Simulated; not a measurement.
# Cl on Mo(110): change of the work function, part 2 of 5

How does Cl on the longbridge site change the work function of Mo(110) as the layer fills?

Plane-wave DFT, RPBE, built-in PAW (the session's first sound run).

So far, work function, upper face (eV): step 2 (the clean slab) 4.46.

## 3. Adsorbate added, k-mesh 4×4×1, coverage 0.111 ML

System of this step: Cl/Mo(110). The cell holds 37 atoms: 36 Mo and 1 Cl. Its edges and angles: a = 8.184 Å, b = 8.184 Å, c = 26.841 Å, α = 90.0°, β = 90.0°, γ = 70.5°. Vacuum lies along c.

The clean slab as it ended is repeated in the plane and the adsorbate is set on one face; the cell's size fixes the coverage, and the k-mesh shrinks with it to keep the sampling density about even. Adsorbate and upper layers relax, since the dipole depends on the height.

input.yaml reads:

```yaml
crystal:
  lattice:
    - [6.6821590821, -4.725, 0.0]
    - [6.6821590821, 4.725, 0.0]
    - [0.0, 0.0, 26.8414280304]
  atoms:
    - { symbol: Mo, position: [0.0, 0.0, 0.3353025774] }
    - { symbol: Mo, position: [0.1666666667, 0.1666666667, 0.4182857316] }
    - { symbol: Mo, position: [0.0, 0.0, 0.5028417709] }
    - { symbol: Mo, position: [0.1666666667, 0.1666666667, 0.5835453472] }
    - { symbol: Mo, position: [0.0, 0.3333333333, 0.3353025774] }
    - { symbol: Mo, position: [0.1666666667, 0.5, 0.4182857316] }
    - { symbol: Mo, position: [0.0, 0.3333333333, 0.5028417709] }
    - { symbol: Mo, position: [0.1666666667, 0.5, 0.5835453472] }
    - { symbol: Mo, position: [0.0, 0.6666666667, 0.3353025774] }
    - { symbol: Mo, position: [0.1666666667, 0.8333333333, 0.4182857316] }
    - { symbol: Mo, position: [0.0, 0.6666666667, 0.5028417709] }
    - { symbol: Mo, position: [0.1666666667, 0.8333333333, 0.5835453472] }
    - { symbol: Mo, position: [0.3333333333, 0.0, 0.3353025774] }
    - { symbol: Mo, position: [0.5, 0.1666666667, 0.4182857316] }
    - { symbol: Mo, position: [0.3333333333, 0.0, 0.5028417709] }
    - { symbol: Mo, position: [0.5, 0.1666666667, 0.5835453472] }
    - { symbol: Mo, position: [0.3333333333, 0.3333333333, 0.3353025774] }
    - { symbol: Mo, position: [0.5, 0.5, 0.4182857316] }
    - { symbol: Mo, position: [0.3333333333, 0.3333333333, 0.5028417709] }
    - { symbol: Mo, position: [0.5, 0.5, 0.5835453472] }
    - { symbol: Mo, position: [0.3333333333, 0.6666666667, 0.3353025774] }
    - { symbol: Mo, position: [0.5, 0.8333333333, 0.4182857316] }
    - { symbol: Mo, position: [0.3333333333, 0.6666666667, 0.5028417709] }
    - { symbol: Mo, position: [0.5, 0.8333333333, 0.5835453472] }
    - { symbol: Mo, position: [0.6666666667, 0.0, 0.3353025774] }
    - { symbol: Mo, position: [0.8333333333, 0.1666666667, 0.4182857316] }
    - { symbol: Mo, position: [0.6666666667, 0.0, 0.5028417709] }
    - { symbol: Mo, position: [0.8333333333, 0.1666666667, 0.5835453472] }
    - { symbol: Mo, position: [0.6666666667, 0.3333333333, 0.3353025774] }
    - { symbol: Mo, position: [0.8333333333, 0.5, 0.4182857316] }
    - { symbol: Mo, position: [0.6666666667, 0.3333333333, 0.5028417709] }
    - { symbol: Mo, position: [0.8333333333, 0.5, 0.5835453472] }
    - { symbol: Mo, position: [0.6666666667, 0.6666666667, 0.3353025774] }
    - { symbol: Mo, position: [0.8333333333, 0.8333333333, 0.4182857316] }
    - { symbol: Mo, position: [0.6666666667, 0.6666666667, 0.5028417709] }
    - { symbol: Mo, position: [0.8333333333, 0.8333333333, 0.5835453472] }
    - { symbol: Cl, position: [0.0, 0.0, 0.6646974226] }
kpoints:
  mp_grid: { grid: [4, 4, 1] }
hamiltonian:
  xc: rpbe
scf:
  occupations: { method: fermi_dirac, width: 0.1 }
  convergence: { dr2_threshold: 1.0e-08 }
efield:
  axis: 3
  dipole_correction: true
  ramp_position: 0.97
  ramp_width: 0.06
relax:
  f_tol: 0.02
  max_steps: 60
  constraints:
    - { sites: [0, 1, 4, 5, 8, 9, 12, 13, 16, 17, 20, 21, 24, 25, 28, 29, 32, 33] }
output:
  bader: true
  write_potential: true
  write_density: true
  volumetric_format: npy
```

Run with:

```sh
> dft run input.yaml --threads 4 --pin off --max-ram 12288MiB --backend cpu --events-out ev --progress --plain --runs-dir out
```

Numbers of over 12 decimals in the logs are rounded to 6 here.

Log:

```text
[...]
Crystal: 37 atoms, lattice volume = 1694.940 Å³
Basis set: ecut = 420 eV, 33149 PW (Γ), exchange–correlation on 120×120×360 points (8 copies of the dense FFT grid, shifted against one another)
Bands: 307, of which v1, the nominal top of the filled ones, is band 256 counted from 1 (255 counted from 0)
Symmetry: 4 space group operations
[...]
k-points: 7 of 16
[...]
SCF iter   1: F=—  HF=-179734.298927 eV  |F-HF|=—  |Δ(HF+E_count)|=         —  Δρ=4.09e-3  dr2=2.59e0  ethr=1.77e-3  p=0.028 e·Å  D=2.97e-3 V/Å  ΔV_dip=-0.08 eV  dr2_dipole=3.47e-1  V_vac-E_F(+/−)=4.66/4.74 eV  ⟨swp⟩=9.9  Hψ=10949  notcnv=0
[...]
SCF iter  10: F=-179734.228546 eV  HF=-179734.228546 eV  |F-HF|=1.60e-8  |Δ(HF+E_count)|=   9.91e-8  Δρ=4.47e-7  dr2=5.94e-9  ethr=1.96e-12  p=-0.010 e·Å  D=-1.10e-3 V/Å  ΔV_dip=0.03 eV  dr2_dipole=3.76e-11  V_vac-E_F(+/−)=4.55/4.52 eV  ⟨swp⟩=11.0  Hψ=15345  notcnv=0
SCF 1 converged in 10 iterations: F = -179734.228546 eV  dr2 = 5.94e-9
[...]
relax step   1: F+E_penalty+E_count = -179734.22854603 eV  Δ(F+E_penalty+E_count) = +0.000e0 eV  max|allowed force component| = 6.957e-1 eV/Å  Δτ_max = 0.0000 Å  (10 SCF iters, accepted)
[...]
SCF iter  10: F=-179734.288415 eV  HF=-179734.288415 eV  |F-HF|=8.76e-9  |Δ(HF+E_count)|=   2.44e-8  Δρ=2.89e-7  dr2=2.28e-9  ethr=1.96e-12  p=0.040 e·Å  D=4.27e-3 V/Å  ΔV_dip=-0.11 eV  dr2_dipole=1.49e-12  V_vac-E_F(+/−)=4.40/4.52 eV  ⟨swp⟩=11.0  Hψ=15126  notcnv=0
SCF 2 converged in 10 iterations: F = -179734.288415 eV  dr2 = 2.28e-9
[...]
relax step   2: F+E_penalty+E_count = -179734.28841533 eV  Δ(F+E_penalty+E_count) = -5.987e-2 eV  max|allowed force component| = 6.184e-1 eV/Å  Δτ_max = 0.1638 Å  (10 SCF iters, accepted)
SCF iter   1: F=—  HF=-179734.348564 eV  |F-HF|=—  |Δ(HF+E_count)|=         —  Δρ=2.08e-3  dr2=9.73e-2  ethr=1.84e-4  p=0.040 e·Å  D=4.27e-3 V/Å  ΔV_dip=-0.11 eV  dr2_dipole=1.44e-2  V_vac-E_F(+/−)=4.40/4.51 eV  ⟨swp⟩=3.6  Hψ=3846  notcnv=0
[...]
SCF iter   9: F=-179734.342169 eV  HF=-179734.342169 eV  |F-HF|=7.60e-9  |Δ(HF+E_count)|=   3.76e-8  Δρ=2.92e-7  dr2=3.67e-9  ethr=1.96e-12  p=0.049 e·Å  D=5.22e-3 V/Å  ΔV_dip=-0.14 eV  dr2_dipole=3.69e-12  V_vac-E_F(+/−)=4.38/4.52 eV  ⟨swp⟩=10.6  Hψ=14994  notcnv=0
SCF 3 converged in 9 iterations: F = -179734.342169 eV  dr2 = 3.67e-9
[...]
relax step   3: F+E_penalty+E_count = -179734.34216857 eV  Δ(F+E_penalty+E_count) = -5.375e-2 eV  max|allowed force component| = 8.202e-2 eV/Å  Δτ_max = 0.0483 Å  (9 SCF iters, accepted)
[...]
relax step   4: F+E_penalty+E_count = -179734.34513008 eV  Δ(F+E_penalty+E_count) = -2.962e-3 eV  max|allowed force component| = 2.668e-2 eV/Å  Δτ_max = 0.0120 Å  (8 SCF iters, accepted)
SCF iter   1: F=—  HF=-179734.344032 eV  |F-HF|=—  |Δ(HF+E_count)|=         —  Δρ=1.95e-4  dr2=8.52e-4  ethr=1.45e-6  p=0.044 e·Å  D=4.73e-3 V/Å  ΔV_dip=-0.13 eV  dr2_dipole=1.21e-6  V_vac-E_F(+/−)=4.39/4.52 eV  ⟨swp⟩=2.0  Hψ=3399  notcnv=0
[...]
SCF iter   7: F=-179734.345354 eV  HF=-179734.345354 eV  |F-HF|=6.11e-9  |Δ(HF+E_count)|=   3.10e-8  Δρ=2.25e-7  dr2=1.60e-9  ethr=1.96e-12  p=0.044 e·Å  D=4.74e-3 V/Å  ΔV_dip=-0.13 eV  dr2_dipole=8.10e-12  V_vac-E_F(+/−)=4.39/4.52 eV  ⟨swp⟩=10.3  Hψ=13844  notcnv=0
SCF 5 converged in 7 iterations: F = -179734.345354 eV  dr2 = 1.60e-9
[...]
relax step   5: F+E_penalty+E_count = -179734.34535419 eV  Δ(F+E_penalty+E_count) = -2.241e-4 eV  max|allowed force component| = 1.000e-2 eV/Å  Δτ_max = 0.0045 Å  (7 SCF iters, accepted)
NSCF: frozen V_eff on 7 k-points
[...]
SCF converged after 7 iterations
Free energy (F): -179734.345354 eV
[...]
Internal energy: -179733.304009 eV  (E = F + TS)
E sigma→0 (E₀):  -179733.824682 eV
Entropy (-TS):   -1.041345 eV (-28.144 meV/atom)
Fermi energy:    4.282508 eV
Dipole field:    D = 0.004743 V/Å  (p = 0.044427 e·Å, saw-weighted, corrected)
Work function:   Φ+ = 4.3912 eV   Φ− = 4.5185 eV
[...]
--- Forces (eV/Å), atoms counted from 1 ---
  atom   1  Mo     0.00000000     0.00000000     0.37044948
  atom   2  Mo    -0.03060646     0.00000000    -0.37841132
  atom   3  Mo     0.00000000     0.00000000     0.00815968
  atom   4  Mo    -0.00569299    -0.00000000     0.00321325
  atom   5  Mo     0.00262923    -0.01196021     0.36458874
  atom   6  Mo    -0.06460082    -0.01124639    -0.40569450
  atom   7  Mo    -0.00053020    -0.00034724     0.00067089
  atom   8  Mo    -0.00515373    -0.00223807    -0.00277428
  atom   9  Mo    -0.00262923     0.01196021     0.36458874
  atom  10  Mo     0.00000000    -0.01179169    -0.31729282
  atom  11  Mo     0.00053020     0.00034724     0.00067089
  atom  12  Mo     0.00000000     0.00827261    -0.01000365
  atom  13  Mo     0.00262923     0.01196021     0.36458874
  atom  14  Mo    -0.06460082     0.01124639    -0.40569450
  atom  15  Mo    -0.00053020     0.00034724     0.00067089
  atom  16  Mo    -0.00515373     0.00223807    -0.00277428
  atom  17  Mo     0.00398030     0.00000000     0.38960620
  atom  18  Mo    -0.00000000    -0.00000000    -0.35505419
  atom  19  Mo     0.00389418    -0.00000000     0.00551772
  atom  20  Mo    -0.00000000    -0.00000000     0.00332183
  atom  21  Mo    -0.00000000     0.02285025     0.38052793
  atom  22  Mo     0.06460082    -0.01124639    -0.40569450
  atom  23  Mo    -0.00000000     0.00103536    -0.00456649
  atom  24  Mo     0.00515373    -0.00223807    -0.00277428
  atom  25  Mo    -0.00262923    -0.01196021     0.36458874
  atom  26  Mo    -0.00000000     0.01179169    -0.31729282
  atom  27  Mo     0.00053020    -0.00034724     0.00067089
  atom  28  Mo    -0.00000000    -0.00827261    -0.01000365
  atom  29  Mo     0.00000000    -0.02285025     0.38052793
  atom  30  Mo     0.06460082     0.01124639    -0.40569450
  atom  31  Mo     0.00000000    -0.00103536    -0.00456649
  atom  32  Mo     0.00515373     0.00223807    -0.00277428
  atom  33  Mo    -0.00398030     0.00000000     0.38960620
  atom  34  Mo     0.03060646    -0.00000000    -0.37841132
  atom  35  Mo    -0.00389418     0.00000000     0.00551772
  atom  36  Mo     0.00569299     0.00000000     0.00321325
  atom  37  Cl     0.00000000    -0.00000000     0.00876163
  max |Σ_I F_I| component: 1.65e-5 eV/Å
--- Band table (eV; the first three rows and the last of 7) ---
  k-point 0: bands = [... 252 lower, 4.1713, 4.2669, 4.4117, 4.5921, 4.5930, 4.6387, 4.6509, 4.8252, ... 47 higher]
  k-point 1: bands = [... 252 lower, 4.1946, 4.3289, 4.4133, 4.5027, 4.5407, 4.5723, 4.6007, 4.6846, ... 47 higher]
  k-point 2: bands = [... 252 lower, 4.1900, 4.2655, 4.2764, 4.3324, 4.3949, 4.4440, 4.5470, 4.5676, ... 47 higher]
  k-point 6: bands = [... 252 lower, 3.7847, 3.8105, 3.8325, 3.8350, 3.9512, 4.0381, 4.0852, 4.0948, ... 47 higher]
--- Relaxed structure (5 steps of the walk, 5 accepted, 0 SCFs on fresh bases) ---
  F+E_penalty+E_count = -179734.34535419 eV   max|allowed force component| = 1.000e-2 eV/Å
  atoms:
    - { symbol: Mo, position: [0.0, 0.0, 0.3353025774] }
    - { symbol: Mo, position: [0.1666666667, 0.1666666667, 0.4182857316] }
    - { symbol: Mo, position: [0, 0, 0.502656] }
    - { symbol: Mo, position: [0.169833, 0.169833, 0.584989] }
    - { symbol: Mo, position: [0.0, 0.333333, 0.3353025774] }
    - { symbol: Mo, position: [0.166667, 0.5, 0.4182857316] }
    - { symbol: Mo, position: [-0.000848085, 0.332701, 0.503234] }
    - { symbol: Mo, position: [0.165693, 0.499678, 0.583571] }
    - { symbol: Mo, position: [-5.551115123125783e-17, 0.666667, 0.3353025774] }
    - { symbol: Mo, position: [0.166667, 0.8333333333, 0.4182857316] }
    - { symbol: Mo, position: [0.000848085, 0.667299, 0.503234] }
    - { symbol: Mo, position: [0.169225, 0.830775, 0.583917] }
    - { symbol: Mo, position: [0.333333, 0.0, 0.3353025774] }
    - { symbol: Mo, position: [0.5, 0.166667, 0.4182857316] }
    - { symbol: Mo, position: [0.332701, -0.000848085, 0.503234] }
    - { symbol: Mo, position: [0.499678, 0.165693, 0.583571] }
    - { symbol: Mo, position: [0.333333, 0.333333, 0.3353025774] }
    - { symbol: Mo, position: [0.5, 0.5, 0.4182857316] }
    - { symbol: Mo, position: [0.332121, 0.332121, 0.503031] }
    - { symbol: Mo, position: [0.5, 0.5, 0.582320] }
    - { symbol: Mo, position: [0.3333333333, 0.666667, 0.3353025774] }
    - { symbol: Mo, position: [0.500000, 0.833333, 0.4182857316] }
    - { symbol: Mo, position: [0.335555, 0.664445, 0.501701] }
    - { symbol: Mo, position: [0.500322, 0.834307, 0.583571] }
    - { symbol: Mo, position: [0.666667, -5.551115123125783e-17, 0.3353025774] }
    - { symbol: Mo, position: [0.8333333333, 0.166667, 0.4182857316] }
    - { symbol: Mo, position: [0.667299, 0.000848085, 0.503234] }
    - { symbol: Mo, position: [0.830775, 0.169225, 0.583917] }
    - { symbol: Mo, position: [0.666667, 0.3333333333, 0.3353025774] }
    - { symbol: Mo, position: [0.833333, 0.500000, 0.4182857316] }
    - { symbol: Mo, position: [0.664445, 0.335555, 0.501701] }
    - { symbol: Mo, position: [0.834307, 0.500322, 0.583571] }
    - { symbol: Mo, position: [0.6666666667, 0.6666666667, 0.3353025774] }
    - { symbol: Mo, position: [0.8333333333, 0.8333333333, 0.4182857316] }
    - { symbol: Mo, position: [0.667879, 0.667879, 0.503031] }
    - { symbol: Mo, position: [0.830167, 0.830167, 0.584989] }
    - { symbol: Cl, position: [0, 0, 0.658291] }
--- Bader charges: 37 sites ---
  site symbol  charge [e]  shift [e]
     0     Mo     -0.0571     0.0000
     1     Mo      0.0544     0.0000
     2     Mo      0.0539     0.0000
     3     Mo      0.0415     0.0000
     4     Mo     -0.0548     0.0000
     5     Mo      0.0501     0.0000
     6     Mo      0.0691     0.0000
     7     Mo     -0.0364     0.0000
     8     Mo     -0.0548     0.0000
     9     Mo      0.0528     0.0000
    10     Mo      0.0691     0.0000
    11     Mo      0.1006     0.0002
    12     Mo     -0.0548     0.0000
    13     Mo      0.0501     0.0000
    14     Mo      0.0692     0.0000
    15     Mo     -0.0363     0.0000
    16     Mo     -0.0537     0.0000
    17     Mo      0.0518     0.0000
    18     Mo      0.0686     0.0000
    19     Mo     -0.0383     0.0000
    20     Mo     -0.0546     0.0000
    21     Mo      0.0501     0.0000
    22     Mo      0.0372     0.0000
    23     Mo     -0.0364     0.0000
    24     Mo     -0.0548     0.0000
    25     Mo      0.0528     0.0000
    26     Mo      0.0691     0.0000
    27     Mo      0.1006     0.0002
    28     Mo     -0.0546     0.0000
    29     Mo      0.0501     0.0000
    30     Mo      0.0373     0.0000
    31     Mo     -0.0364     0.0000
    32     Mo     -0.0537     0.0000
    33     Mo      0.0544     0.0000
    34     Mo      0.0685     0.0000
    35     Mo      0.0415     0.0000
    36     Cl     -0.6163     0.0003
  estimated error of the sums over rays = 8.8e-4 e
```

The job ended after 16 min (4 threads of Arm Neoverse V1, shared host; peak memory 9.4 GiB).

This run has no spin polarisation although its electron count is odd.

Step by step:

```csv
step,energy less that of the first step (eV),largest force component (eV/Å)
1,0.0000,0.6957
2,-0.0599,0.6184
3,-0.1136,0.0820
4,-0.1166,0.0267
5,-0.1168,0.0100
```

Forces are held to the 4 operations that the run works with; a distortion that breaks them can't arise in this run.

The atoms that moved most (Å):

```csv
atom,dx,dy,dz,length
Cl37,0.000,0.000,-0.172,0.172
Mo36,-0.042,0.000,0.039,0.057
Mo4,0.042,0.000,0.039,0.057
Mo23,0.000,-0.021,-0.031,0.037
Mo31,0.000,0.021,-0.031,0.037
Mo20,0.000,0.000,-0.033,0.033
Mo28,0.000,0.024,0.010,0.026
Mo12,0.000,-0.024,0.010,0.026
```

The relaxed structure:

```xyz
37
Lattice="6.6822 -4.7250 0.0000 6.6822 4.7250 0.0000 0.0000 0.0000 26.8414" Properties=species:S:1:pos:R:3
Mo    0.0000    0.0000    9.0000
Mo    2.2274    0.0000   11.2274
Mo    0.0000    0.0000   13.4920
Mo    2.2697    0.0000   15.7019
Mo    2.2274    1.5750    9.0000
Mo    4.4548    1.5750   11.2274
Mo    2.2175    1.5760   13.5075
Mo    4.4461    1.5781   15.6639
Mo    4.4548    3.1500    9.0000
Mo    6.6822    3.1500   11.2274
Mo    4.4647    3.1490   13.5075
Mo    6.6822    3.1258   15.6732
Mo    2.2274   -1.5750    9.0000
Mo    4.4548   -1.5750   11.2274
Mo    2.2175   -1.5760   13.5075
Mo    4.4461   -1.5781   15.6639
Mo    4.4548    0.0000    9.0000
Mo    6.6822    0.0000   11.2274
Mo    4.4386    0.0000   13.5021
Mo    6.6822    0.0000   15.6303
Mo    6.6822    1.5750    9.0000
Mo    8.9095    1.5750   11.2274
Mo    6.6822    1.5540   13.4664
Mo    8.9182    1.5781   15.6639
Mo    4.4548   -3.1500    9.0000
Mo    6.6822   -3.1500   11.2274
Mo    4.4647   -3.1490   13.5075
Mo    6.6822   -3.1258   15.6732
Mo    6.6822   -1.5750    9.0000
Mo    8.9095   -1.5750   11.2274
Mo    6.6822   -1.5540   13.4664
Mo    8.9182   -1.5781   15.6639
Mo    8.9095    0.0000    9.0000
Mo   11.1369    0.0000   11.2274
Mo    8.9257    0.0000   13.5021
Mo   11.0946    0.0000   15.7019
Cl    0.0000    0.0000   17.6695
```

Numbers from this step:

| Quantity | Value |
| --- | --- |
| energy at zero smearing | -179733.8247 eV |
| work function, upper face | 4.391 eV |
| work function, lower face | 4.519 eV |
| dipole along the normal | 0.04443 e·Å |
| step between the vacuum levels | -0.1273 eV |

Running mean over 2.227 Å of the planar mean; the ramp of the sawtooth is left out. Electron's electrostatic potential energy less the Fermi level against z:

```csv
z (Å),electron's electrostatic potential energy less the Fermi level (eV)
4,4.52
5,4.50
6,4.37
7,3.05
8,-6.08
9,-12.5
10,-12.8
11,-12.9
12,-12.6
13,-12.8
14,-13.2
15,-13.2
16,-12.0
17,-3.07
18,2.72
19,3.97
20,4.37
21,4.39
22,4.39
23,4.39
```

The relaxation took 5 steps and lowered the energy by 0.12 eV; the largest force on the free atoms ends at 0.010 eV/Å.

The covered face has 4.39 eV, -0.07 eV against the clean one; the bare back face has moved by -0.02 eV, a measure of how thin the slab is.

(Continued in part 3 of 5.)

[Logs are printed without paths, hosts, clocks, repeated set-up lines and the standing remarks that a program may print on its own settings, such as how far it seeks lower states.]

[Hosts, paths, dates, database ids (printed as entryN), source tags and the programs' standing remarks are cut or masked in the printed files.]

[Maps of the electrostatic potential energy from the program leave out the sawtooth potential of an applied field or a dipole correction, so their vacuum need not be flat; planar profiles and work functions include it.]
